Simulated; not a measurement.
# Alpha-In2S3 ferroelectric layer monolayer in a perpendicular field

Wanted: the out-of-plane response of the alpha-In2S3 ferroelectric layer monolayer. A positive field points along +c.

Method: plane-wave DFT, PBE-D3(BJ), built-in PAW (set soft_1); PAW set soft_1.

### 1. The structure

The cell holds 5 atoms: 3 S and 2 In. Its edges and angles: a = 3.940 Å, b = 3.940 Å, c = 44.225 Å, α = 90.0°, β = 90.0°, γ = 120.0°. Vacuum lies along c.

Structure file:

```cif
data_structure
_symmetry_space_group_name_H-M 'P 1'
_symmetry_Int_Tables_number 1
_cell_length_a 3.9400
_cell_length_b 3.9400
_cell_length_c 44.2251
_cell_angle_alpha 90.000
_cell_angle_beta 90.000
_cell_angle_gamma 120.000
_cell_volume 594.55
loop_
_atom_site_label
_atom_site_type_symbol
_atom_site_fract_x
_atom_site_fract_y
_atom_site_fract_z
_atom_site_occupancy
S1 S 0.00000 0.00000 0.42510 1
In2 In 0.33333 0.66667 0.45310 1
S3 S 0.33333 0.66667 0.50895 1
In4 In 0.66667 0.33333 0.54664 1
S5 S 0.00000 0.00000 0.57490 1
```

### 2. Relaxing the slab

The starting cell is a guess, so the in-plane lattice and the atoms are relaxed first, with the slab cut off from its images along the normal.

input.yaml reads:

```yaml
crystal:
  lattice:
    - [3.94, 0.0, 0.0]
    - [-1.97, 3.4121400909, 0.0]
    - [0.0, 0.0, 44.2250659216]
  atoms:
    - { symbol: S, position: [0.0, 0.0, 0.4250982923] }
    - { symbol: In, position: [0.3333333333, 0.6666666667, 0.4530998919] }
    - { symbol: S, position: [0.3333333333, 0.6666666667, 0.5089505718] }
    - { symbol: In, position: [0.6666666667, 0.3333333333, 0.5466371936] }
    - { symbol: S, position: [0.0, 0.0, 0.5749017077] }
  periodic: [true, true, false]
kpoints:
  mp_grid: { grid: [12, 12, 1] }
hamiltonian:
  xc: pbe
  dispersion: d3bj
  pseudopotentials: { kind: paw, paw: { folder: soft_1 } }
scf:
  occupations: { method: fermi_dirac, width: 0.05 }
  convergence: { dr2_threshold: 1.0e-09 }
relax:
  f_tol: 0.004
  max_steps: 90
  cell: {}
output:
  write_potential: true
  write_density: true
  volumetric_format: npy
```

Command:

```
dft run input.yaml --threads 2 --pin off --max-ram 3072MiB --backend cpu --events-out ev --progress --plain --runs-dir out
```

Numbers of over 12 decimals in the logs are rounded to 6 here.

The program printed:

```text
Warning: relax.cell: scf.convergence.dr2_threshold = 1e-9 eV is looser than the 1.8090195166e-10 eV advised for a relaxation that steers and ends on the stress (1e-10 eV for each atom of the cell: 5, times the square of relax.cell.stress_2d_tol = 0.05 N/m over 16.6 Å (the atoms' height at the walk's start and 5 Å past either face), 3.008e-2 GPa, over a crystal's default 0.05). What an SCF threshold leaves in a stress goes as its square root, and in the free energy as the threshold itself, and one threshold admits the most on a small cell: [figures from the program's tests cut] Set scf.convergence.dr2_threshold to 1.8090195166e-10 eV or tighter. [rest of the remark cut]
Engine: dft, aarch64-unknown-linux-gnu
Pseudopotentials: kind: paw
Pseudopotential: S, paw, valence charge 6, recommended cutoff 420 eV (normal), soft_1/S.paw
Pseudopotential: In, paw, valence charge 13, recommended cutoff 420 eV (normal), soft_1/In.paw
Functional definition: PBE
  parameter kappa = 0.804
  parameter beta = 0.066725
  exchange = pbe_x(kappa = kappa, mu = beta*pi^2/3)
  correlation = pbe_c(beta = beta)
Crystal: 5 atoms, lattice volume = 594.554 Å³
Basis set: ecut = 420 eV, 11739 PW (Γ), exchange–correlation on 54×54×600 points (8 copies of the dense FFT grid, shifted against one another)
Bands: 27, of which v1, the nominal top of the filled ones, is band 22 counted from 1 (21 counted from 0)
Symmetry: 6 space group operations
Space group: P3m1 (ITA 156), of the structure as read, at distance tolerance 8.4e-5 Å
k-points: 19 of 144 (time reversal used)
Non-local potential: S, projectors of the file, l = 0: 2, l = 1: 2, l = 2: 1
Non-local potential: In, projectors of the file, l = 0: 2, l = 1: 2, l = 2: 2, l = 3: 1
PAW form: soft (Blöchl's): semilocal exchange-correlation on the pseudo side does not see the compensation charge
PAW one-centre angular grid: S, 110 points (default); XC on 64 Gauss nodes
PAW one-centre angular grid: In, 590 points (default); XC on 64 Gauss nodes
Initial density: superposition of atomic densities (neutral atoms: chi_scale 0, normalization atom)
Initial wavefunctions: pseudopotential atomic-orbital guess
Functional: x = pbe(κ = 0.804, μ = 0.219515), c = pbe(β = 0.066725)
SCF iter   1: F=—  HF=-13907.057181 eV  |F-HF|=—  |Δ(HF+E_count)|=         —  Δρ=1.90e-2  dr2=5.05e0  ethr=3.10e-3  ⟨swp⟩=17.4  Hψ=4468  notcnv=0
preconditioner: auto → Resta (q_TF=auto, 1.768 Å⁻¹)  ε∞=1.7  [insulator: Δε(μ)=2.132 eV  Ē_g=12.524 eV  σ=0.050 eV  W_gap=1.00  n_scr=24 (ndim 8)  ℏωp=10.1 eV  f_vac=0.760  D(μ)=0.00/eV (n_scr^D=0)  ε∞_Penn≈1.7  vacuum switching on, ρ_ref=1.1e-2 e/Å³]
SCF iter   2: F=—  HF=-13906.272091 eV  |F-HF|=—  |Δ(HF+E_count)|=   7.85e-1  Δρ=1.13e-2  dr2=8.81e0  ethr=3.10e-3  ⟨swp⟩=6.1  Hψ=1662  notcnv=0  defer=17
preconditioner: auto → LDOS  [metal: Δε(μ)=0.116 eV  Ē_g=12.572 eV  σ=0.050 eV  W_gap=0.47  n_scr=24 (ndim 8)  ℏωp=10.1 eV  f_vac=0.763  D(μ)=1.02/eV (n_scr^D=6)  β→1.0]
SCF iter   3: F=—  HF=-13905.817789 eV  |F-HF|=—  |Δ(HF+E_count)|=   4.54e-1  Δρ=5.33e-3  dr2=5.32e-1  ethr=3.10e-3  ⟨swp⟩=4.8  Hψ=1011  notcnv=0
SCF iter   4: F=—  HF=-13905.832324 eV  |F-HF|=—  |Δ(HF+E_count)|=   1.45e-2  Δρ=3.25e-3  dr2=4.47e-1  ethr=1.21e-3  ⟨swp⟩=5.1  Hψ=1373  notcnv=0  defer=14
SCF iter   5: F=—  HF=-13905.764407 eV  |F-HF|=—  |Δ(HF+E_count)|=   6.79e-2  Δρ=1.08e-3  dr2=1.57e-2  ethr=1.02e-3  ⟨swp⟩=4.5  Hψ=958  notcnv=0  defer=9
SCF iter   6: F=—  HF=-13905.761655 eV  |F-HF|=—  |Δ(HF+E_count)|=   2.75e-3  Δρ=4.23e-4  dr2=2.41e-3  ethr=3.57e-5  ⟨swp⟩=3.7  Hψ=1395  notcnv=0  defer=9
SCF iter   7: F=—  HF=-13905.761358 eV  |F-HF|=—  |Δ(HF+E_count)|=   2.97e-4  Δρ=1.40e-4  dr2=2.15e-4  ethr=5.48e-6  ⟨swp⟩=3.2  Hψ=1019  notcnv=0  defer=9
SCF iter   8: F=—  HF=-13905.761374 eV  |F-HF|=—  |Δ(HF+E_count)|=   1.58e-5  Δρ=6.23e-5  dr2=4.56e-5  ethr=4.90e-7  ⟨swp⟩=2.8  Hψ=1058  notcnv=0  defer=9
SCF iter   9: F=—  HF=-13905.761285 eV  |F-HF|=—  |Δ(HF+E_count)|=   8.87e-5  Δρ=2.25e-5  dr2=2.52e-6  ethr=1.04e-7  ⟨swp⟩=2.7  Hψ=890  notcnv=0  defer=9
SCF iter  10: F=—  HF=-13905.761272 eV  |F-HF|=—  |Δ(HF+E_count)|=   1.32e-5  Δρ=6.99e-6  dr2=8.95e-7  ethr=5.72e-9  ⟨swp⟩=2.9  Hψ=1049  notcnv=0  defer=9
SCF iter  11: F=—  HF=-13905.761272 eV  |F-HF|=—  |Δ(HF+E_count)|=   3.91e-7  Δρ=2.11e-6  dr2=9.05e-8  ethr=2.03e-9  ⟨swp⟩=2.3  Hψ=788  notcnv=0  defer=9
SCF iter  12: F=—  HF=-13905.761272 eV  |F-HF|=—  |Δ(HF+E_count)|=   1.54e-8  Δρ=6.66e-7  dr2=3.25e-9  ethr=2.06e-10  ⟨swp⟩=2.8  Hψ=817  notcnv=0  defer=9
SCF iter  13: F=—  HF=-13905.761272 eV  |F-HF|=—  |Δ(HF+E_count)|=   2.90e-9  Δρ=2.64e-7  dr2=1.25e-9  ethr=2.27e-12  ⟨swp⟩=12.2  Hψ=4551  notcnv=0
SCF iter  14: F=—  HF=-13905.761272 eV  |F-HF|=—  |Δ(HF+E_count)|=  4.02e-10  Δρ=1.93e-7  dr2=1.73e-9  ethr=2.27e-12  ⟨swp⟩=11.0  Hψ=3857  notcnv=0
SCF iter  15: F=-13905.761272 eV  HF=-13905.761272 eV  |F-HF|=4.73e-11  |Δ(HF+E_count)|=  1.75e-10  Δρ=9.38e-8  dr2=3.42e-10  ethr=2.27e-12  ⟨swp⟩=8.0  Hψ=3453  notcnv=0
SCF 1 converged in 15 iterations: F = -13905.761272 eV  dr2 = 3.42e-10
  greatest PAW one-centre occupation: 0.985 electrons in one spin orbital (limit 2), on the In atom at site 3 (counted from 0), in its partial waves of l = 2
relax step   1: F+E_penalty+E_count = -13905.76127236 eV  Δ(F+E_penalty+E_count) = +0.000e0 eV  max|allowed force component| = 7.129e-1 eV/Å  Δτ_max = 0.0000 Å  P = -3.096 N/m  Ω = 594.554 Å³  fix = [c, alpha, beta]  reactions: c -0.000 N/m  (15 SCF iters, accepted)
Crystal: 5 atoms, lattice volume = 584.980 Å³
Basis set: ecut = 420 eV, 11595 PW (Γ), exchange–correlation on 54×54×600 points (8 copies of the dense FFT grid, shifted against one another)
Initial density: handed on by an earlier stage of this run
Initial wavefunctions: those handed on with the density
iter 1 solved again at ethr=2.71e-4 eV; its pass at ethr=3.10e-3 eV (dr2=1.19e-1 eV) is discarded
SCF iter   1: F=—  HF=-13905.878230 eV  |F-HF|=—  |Δ(HF+E_count)|=         —  Δρ=3.88e-3  dr2=1.21e-1  ethr=2.71e-4  ⟨swp⟩=2.8  Hψ=4594  notcnv=0
preconditioner: auto → Resta (q_TF=auto, 1.773 Å⁻¹)  ε∞=1.6  [insulator: Δε(μ)=1.264 eV  Ē_g=13.118 eV  σ=0.050 eV  W_gap=1.00  n_scr=24 (ndim 8)  ℏωp=10.2 eV  f_vac=0.775  D(μ)=0.00/eV (n_scr^D=0)  ε∞_Penn≈1.6  vacuum switching on, ρ_ref=1.2e-2 e/Å³]
SCF iter   2: F=—  HF=-13905.880708 eV  |F-HF|=—  |Δ(HF+E_count)|=   2.48e-3  Δρ=2.27e-3  dr2=2.30e-1  ethr=2.71e-4  ⟨swp⟩=5.6  Hψ=1500  notcnv=0  defer=7
SCF iter   3: F=—  HF=-13905.862982 eV  |F-HF|=—  |Δ(HF+E_count)|=   1.77e-2  Δρ=1.68e-3  dr2=5.33e-2  ethr=2.71e-4  ⟨swp⟩=5.4  Hψ=1226  notcnv=0  defer=12
[...]
SCF iter   6: F=—  HF=-13905.875198 eV  |F-HF|=—  |Δ(HF+E_count)|=   6.57e-5  Δρ=2.07e-5  dr2=6.96e-6  ethr=3.00e-8  ⟨swp⟩=3.3  Hψ=1085  notcnv=0  defer=15
SCF iter   7: F=—  HF=-13905.875199 eV  |F-HF|=—  |Δ(HF+E_count)|=   8.23e-7  Δρ=9.43e-6  dr2=6.88e-7  ethr=1.58e-8  ⟨swp⟩=2.9  Hψ=863  notcnv=0  defer=15
SCF iter   8: F=—  HF=-13905.875175 eV  |F-HF|=—  |Δ(HF+E_count)|=   2.37e-5  Δρ=3.26e-6  dr2=6.48e-8  ethr=1.56e-9  ⟨swp⟩=2.9  Hψ=953  notcnv=0  defer=15
SCF iter   9: F=—  HF=-13905.875175 eV  |F-HF|=—  |Δ(HF+E_count)|=   2.82e-8  Δρ=9.78e-7  dr2=4.42e-9  ethr=1.47e-10  ⟨swp⟩=3.4  Hψ=1180  notcnv=0  defer=15
SCF iter  10: F=-13905.875175 eV  HF=-13905.875175 eV  |F-HF|=1.86e-10  |Δ(HF+E_count)|=   3.03e-9  Δρ=2.44e-7  dr2=3.43e-10  ethr=2.27e-12  ⟨swp⟩=12.6  Hψ=4557  notcnv=0
SCF 3 converged in 10 iterations: F = -13905.875175 eV  dr2 = 3.43e-10
relax step   3: F+E_penalty+E_count = -13905.87517549 eV  Δ(F+E_penalty+E_count) = -1.774e-2 eV  max|allowed force component| = 1.274e-1 eV/Å  Δτ_max = 0.0666 Å  P = -0.282 N/m  Ω = 580.747 Å³  energy of the carried Pulay correction = +3.628e-4 eV  fix = [c, alpha, beta]  reactions: c -0.000 N/m  (10 SCF iters, accepted)
[...]
relax step   4: F+E_penalty+E_count = -13905.87655531 eV  Δ(F+E_penalty+E_count) = -1.380e-3 eV  max|allowed force component| = 4.644e-2 eV/Å  Δτ_max = 0.0080 Å  P = -0.128 N/m  Ω = 578.432 Å³  energy of the carried Pulay correction = +4.245e-4 eV  fix = [c, alpha, beta]  reactions: c -0.000 N/m  (9 SCF iters, accepted)
[...]
relax step   5: F+E_penalty+E_count = -13905.87683105 eV  Δ(F+E_penalty+E_count) = -2.757e-4 eV  max|allowed force component| = 3.357e-3 eV/Å  Δτ_max = 0.0031 Å  P = -0.011 N/m  Ω = 577.113 Å³  energy of the carried Pulay correction = +4.598e-4 eV  fix = [c, alpha, beta]  reactions: c -0.000 N/m  (8 SCF iters, accepted)
Initial wavefunctions: pseudopotential atomic-orbital guess (no wavefunctions were taken with the density)
iter 1 solved again at ethr=2.11e-6 eV; its pass at ethr=3.10e-3 eV (dr2=9.27e-4 eV) is discarded
SCF iter   1: F=—  HF=-13905.876458 eV  |F-HF|=—  |Δ(HF+E_count)|=         —  Δρ=1.64e-5  dr2=7.59e-7  ethr=2.11e-6  ⟨swp⟩=4.4  Hψ=6592  notcnv=0
eigensolver tolerance schedule: the retry pair's looser diagonalisation over-reported the residual by 1220.94 of it (diagonalisation noise at 4.91 of the residual, at the tolerance the schedule requests for it); recorded, not acted on — ethr = c·dr2/N_el stays at c = 1.0e-1
preconditioner: auto → Resta (q_TF=auto, 1.777 Å⁻¹)  ε∞=1.6  [insulator: Δε(μ)=1.228 eV  Ē_g=13.051 eV  σ=0.050 eV  W_gap=1.00  n_scr=24 (ndim 8)  ℏωp=10.3 eV  f_vac=0.770  D(μ)=0.00/eV (n_scr^D=0)  ε∞_Penn≈1.6  vacuum switching on, ρ_ref=1.2e-2 e/Å³]
SCF iter   2: F=—  HF=-13905.876378 eV  |F-HF|=—  |Δ(HF+E_count)|=   8.05e-5  Δρ=9.36e-6  dr2=1.30e-6  ethr=1.73e-9  ⟨swp⟩=5.4  Hψ=1862  notcnv=0
SCF iter   3: F=—  HF=-13905.876377 eV  |F-HF|=—  |Δ(HF+E_count)|=   1.11e-7  Δρ=5.73e-6  dr2=5.38e-7  ethr=1.73e-9  ⟨swp⟩=2.4  Hψ=771  notcnv=0
SCF iter   4: F=—  HF=-13905.876377 eV  |F-HF|=—  |Δ(HF+E_count)|=   5.64e-9  Δρ=3.16e-6  dr2=2.19e-7  ethr=1.22e-9  ⟨swp⟩=2.5  Hψ=681  notcnv=0
SCF iter   5: F=—  HF=-13905.876377 eV  |F-HF|=—  |Δ(HF+E_count)|=   1.09e-8  Δρ=1.80e-6  dr2=1.67e-8  ethr=4.97e-10  ⟨swp⟩=2.0  Hψ=615  notcnv=0
SCF iter   6: F=—  HF=-13905.876377 eV  |F-HF|=—  |Δ(HF+E_count)|=   2.90e-9  Δρ=9.53e-7  dr2=4.89e-9  ethr=3.80e-11  ⟨swp⟩=3.1  Hψ=1006  notcnv=0
SCF iter   7: F=-13905.876377 eV  HF=-13905.876377 eV  |F-HF|=5.04e-10  |Δ(HF+E_count)|=  1.04e-10  Δρ=3.02e-7  dr2=8.21e-10  ethr=2.27e-12  ⟨swp⟩=14.6  Hψ=5354  notcnv=0
SCF 6 converged in 7 iterations: F = -13905.876377 eV  dr2 = 8.21e-10
relax step   6: F+E_penalty+E_count = -13905.87637742 eV  Δ(F+E_penalty+E_count) = +4.536e-4 eV  max|allowed force component| = 3.324e-3 eV/Å  Δτ_max = 0.0000 Å  P = -0.012 N/m  Ω = 577.113 Å³  fix = [c, alpha, beta]  reactions: c -0.000 N/m  stress off target by 1.21e-2 N/m on what of the cell is left free  SCF on the basis re-selected at this cell (its energy is not comparable with the rows above)  (7 SCF iters)
basis re-selected at this cell: Δ(F+E_penalty+E_count) = +4.536e-4 eV, ΔP = -0.001 N/m vs the last step (what re-selecting the basis moved, of the pressure what is left beyond the Pulay correction that the steps carried, after the strain that the cell walked since its last selection, with what the two solves' SCF thresholds leave and, on support functions, any second-order correction that the steps lacked; it is no m [...]
WARN: The input density's exchange-correlation potential varies sharply where the density is thin. Do not read a vacuum level from v_tot or v_xc, or from such a field of the output density. On a cell that repeats whose density bears no net charge and no dipole along the vacuum's axis use v_es (v_loc + v_h of the components); under efield.dipole_correction with no amplitude use v_es + v_field, which holds any external [...]
SCF converged after 7 iterations
Free energy (F): -13905.876377 eV
Harris-Foulkes:  -13905.876377 eV  (|F-HF|=5.04e-10)
Internal energy: -13905.876377 eV  (E = F + TS)
E sigma→0 (E₀):  -13905.876377 eV
Entropy (-TS):   -0.000000 eV (-0.000 meV/atom)
Fermi energy:    -5.614903 eV
--- Per-component energies (eV) ---
  E_band       = -669.108208
  E_kinetic    = 752.932379
  E_local      = -115187.548788  (includes V_loc(G=0)·N_el)
  E_nonlocal   = 759.647069
  E_hartree    = 57009.049243
  E_xc         = -549.629623
  E_vxc        = -423.221998  (∫ρ·V_xc dr)
  E_paw        = -10248.385994  (= ΣΔE_a)
  E_vpaw       = -589.019546  (= ΣTr[D̂ρ^β])
  E_aug_tail   = 0.000300  (compensation charges beyond the density's cutoff)
  E_ewald      = 53559.235964
  E_disp       = -1.176928  (pairwise vdW)
  E_smearing   = -0.000000  (= −TS)
  E_closure    = -0.000000  (closes the sum)
  Σ components = -13905.876377   (vs F -13905.876377, Δ=0.00e0)
--- Forces (eV/Å), atoms counted from 1 ---
  atom   1  S      0.00000000    -0.00000000    -0.00014558
  atom   2  In     0.00000000     0.00000000    -0.00116044
  atom   3  S     -0.00000000     0.00000000     0.00332466
  atom   4  In    -0.00000000    -0.00000000    -0.00221570
  atom   5  S      0.00000000     0.00000000     0.00020214
  max |Σ_I F_I| component: 5.09e-6 eV/Å
--- 2D stress c σ (N/m, compression-positive) ---
       -0.012081      -0.000000      -0.000000
        0.000000      -0.012081      -0.000000
       -0.000000      -0.000000      -0.000000
  P = ½ c Tr σ = -0.0121 N/m
--- Band table (eV; the first three rows and the last of 19) ---
  k-point 0: bands = [... 18 lower, -6.7276, -6.7276, -6.3416, -6.3416, -5.0724, -3.5212, -2.0313, -1.1485, ... 1 higher]
  k-point 1: bands = [... 18 lower, -6.9265, -6.8654, -6.5659, -6.3113, -4.7675, -3.2406, -1.7536, -1.3515, ... 1 higher]
  k-point 2: bands = [... 18 lower, -7.2607, -7.1566, -6.8137, -6.3005, -4.2446, -2.8992, -1.9749, -1.1378, ... 1 higher]
  k-point 18: bands = [... 18 lower, -8.4578, -8.3789, -7.6942, -6.5141, -3.4249, -3.2292, -1.8430, -0.9827, ... 1 higher]
  the weakly bound empty levels are not read free of the cell's end (no_gap_told)
--- Relaxed structure (5 steps of the walk, 5 accepted, 1 SCFs on fresh bases) ---
  F+E_penalty+E_count = -13905.87637742 eV   max|allowed force component| = 3.324e-3 eV/Å   (the final SCF, on the basis selected at the relaxed cell)
  cell:  # Å, volume = 577.1132 Å³
    - [3.881780, 0, 0]
    - [-1.940890, 3.361720, 0]
    - [0, 0, 44.2250659216]
  atoms:
    - { symbol: S, position: [-1.1080263006969698e-17, -3.3306690739077814e-17, 0.428086] }
    - { symbol: In, position: [0.333333, 0.666667, 0.454349] }
    - { symbol: S, position: [0.333333, 0.666667, 0.508503] }
    - { symbol: In, position: [0.666667, 0.333333, 0.545098] }
    - { symbol: S, position: [-1.760778365080596e-17, -3.3306690739077814e-17, 0.572651] }
```

Wall time 92 s (2 threads of Arm Neoverse V2, shared host); peak memory 0.77 GiB.

Step by step:

| step | energy less that of the first step (eV) | largest force component (eV/Å) | volume (Å³) |
| --- | --- | --- | --- |
| 1 | 0.0000 | 0.7129 | 594.55 |
| 2 | -0.0962 | 0.3583 | 584.98 |
| 3 | -0.1139 | 0.1274 | 580.75 |
| 4 | -0.1153 | 0.0464 | 578.43 |
| 5 | -0.1156 | 0.0034 | 577.11 |
| 6* | -0.1151 | 0.0033 | 577.11 |

Relaxation steps marked * repeat the geometry before them on a plane-wave basis chosen anew for their cell, so energy and pressure can jump there.

Forces are held to the 6 operations that the run works with; a distortion that breaks them can't arise in this run.

| cell as run | before | after | change |
| --- | --- | --- | --- |
| a (Å) | 3.940 | 3.882 | -1.5 % |
| b (Å) | 3.940 | 3.882 | -1.5 % |

The atoms that moved most (Å, along periodic axes as changes of fractional coordinates times the final cell, across vacuum about the mean position):

| atom | dx | dy | dz | length |
| --- | --- | --- | --- | --- |
| S1 | 0.000 | 0.000 | 0.132 | 0.132 |
| S5 | 0.000 | 0.000 | -0.100 | 0.100 |
| In4 | 0.000 | 0.000 | -0.068 | 0.068 |
| In2 | 0.000 | 0.000 | 0.055 | 0.055 |
| S3 | 0.000 | 0.000 | -0.020 | 0.020 |

Final coordinates:

```xyz
5
Lattice="3.8818 0.0000 0.0000 -1.9409 3.3617 0.0000 0.0000 0.0000 44.2251" Properties=species:S:1:pos:R:3
S     0.0000    0.0000   18.9321
In    0.0000    2.2411   20.0936
S     0.0000    2.2411   22.4886
In    1.9409    1.1206   24.1070
S     0.0000    0.0000   25.3255
```

The lattice constant a goes from 3.940 to 3.882 Å.

[end of part 1 of 2]

[Logs are printed without paths, hosts, clocks, repeated set-up lines and the standing remarks that a program may print on its own settings, such as how far it seeks lower states.]

[Hosts, paths, dates, database ids (printed as entryN), source tags and the programs' standing remarks are cut or masked in the printed files.]

[Maps of the electrostatic potential energy from the program leave out the sawtooth potential of an applied field or a dipole correction, so their vacuum need not be flat; planar profiles and work functions include it.]
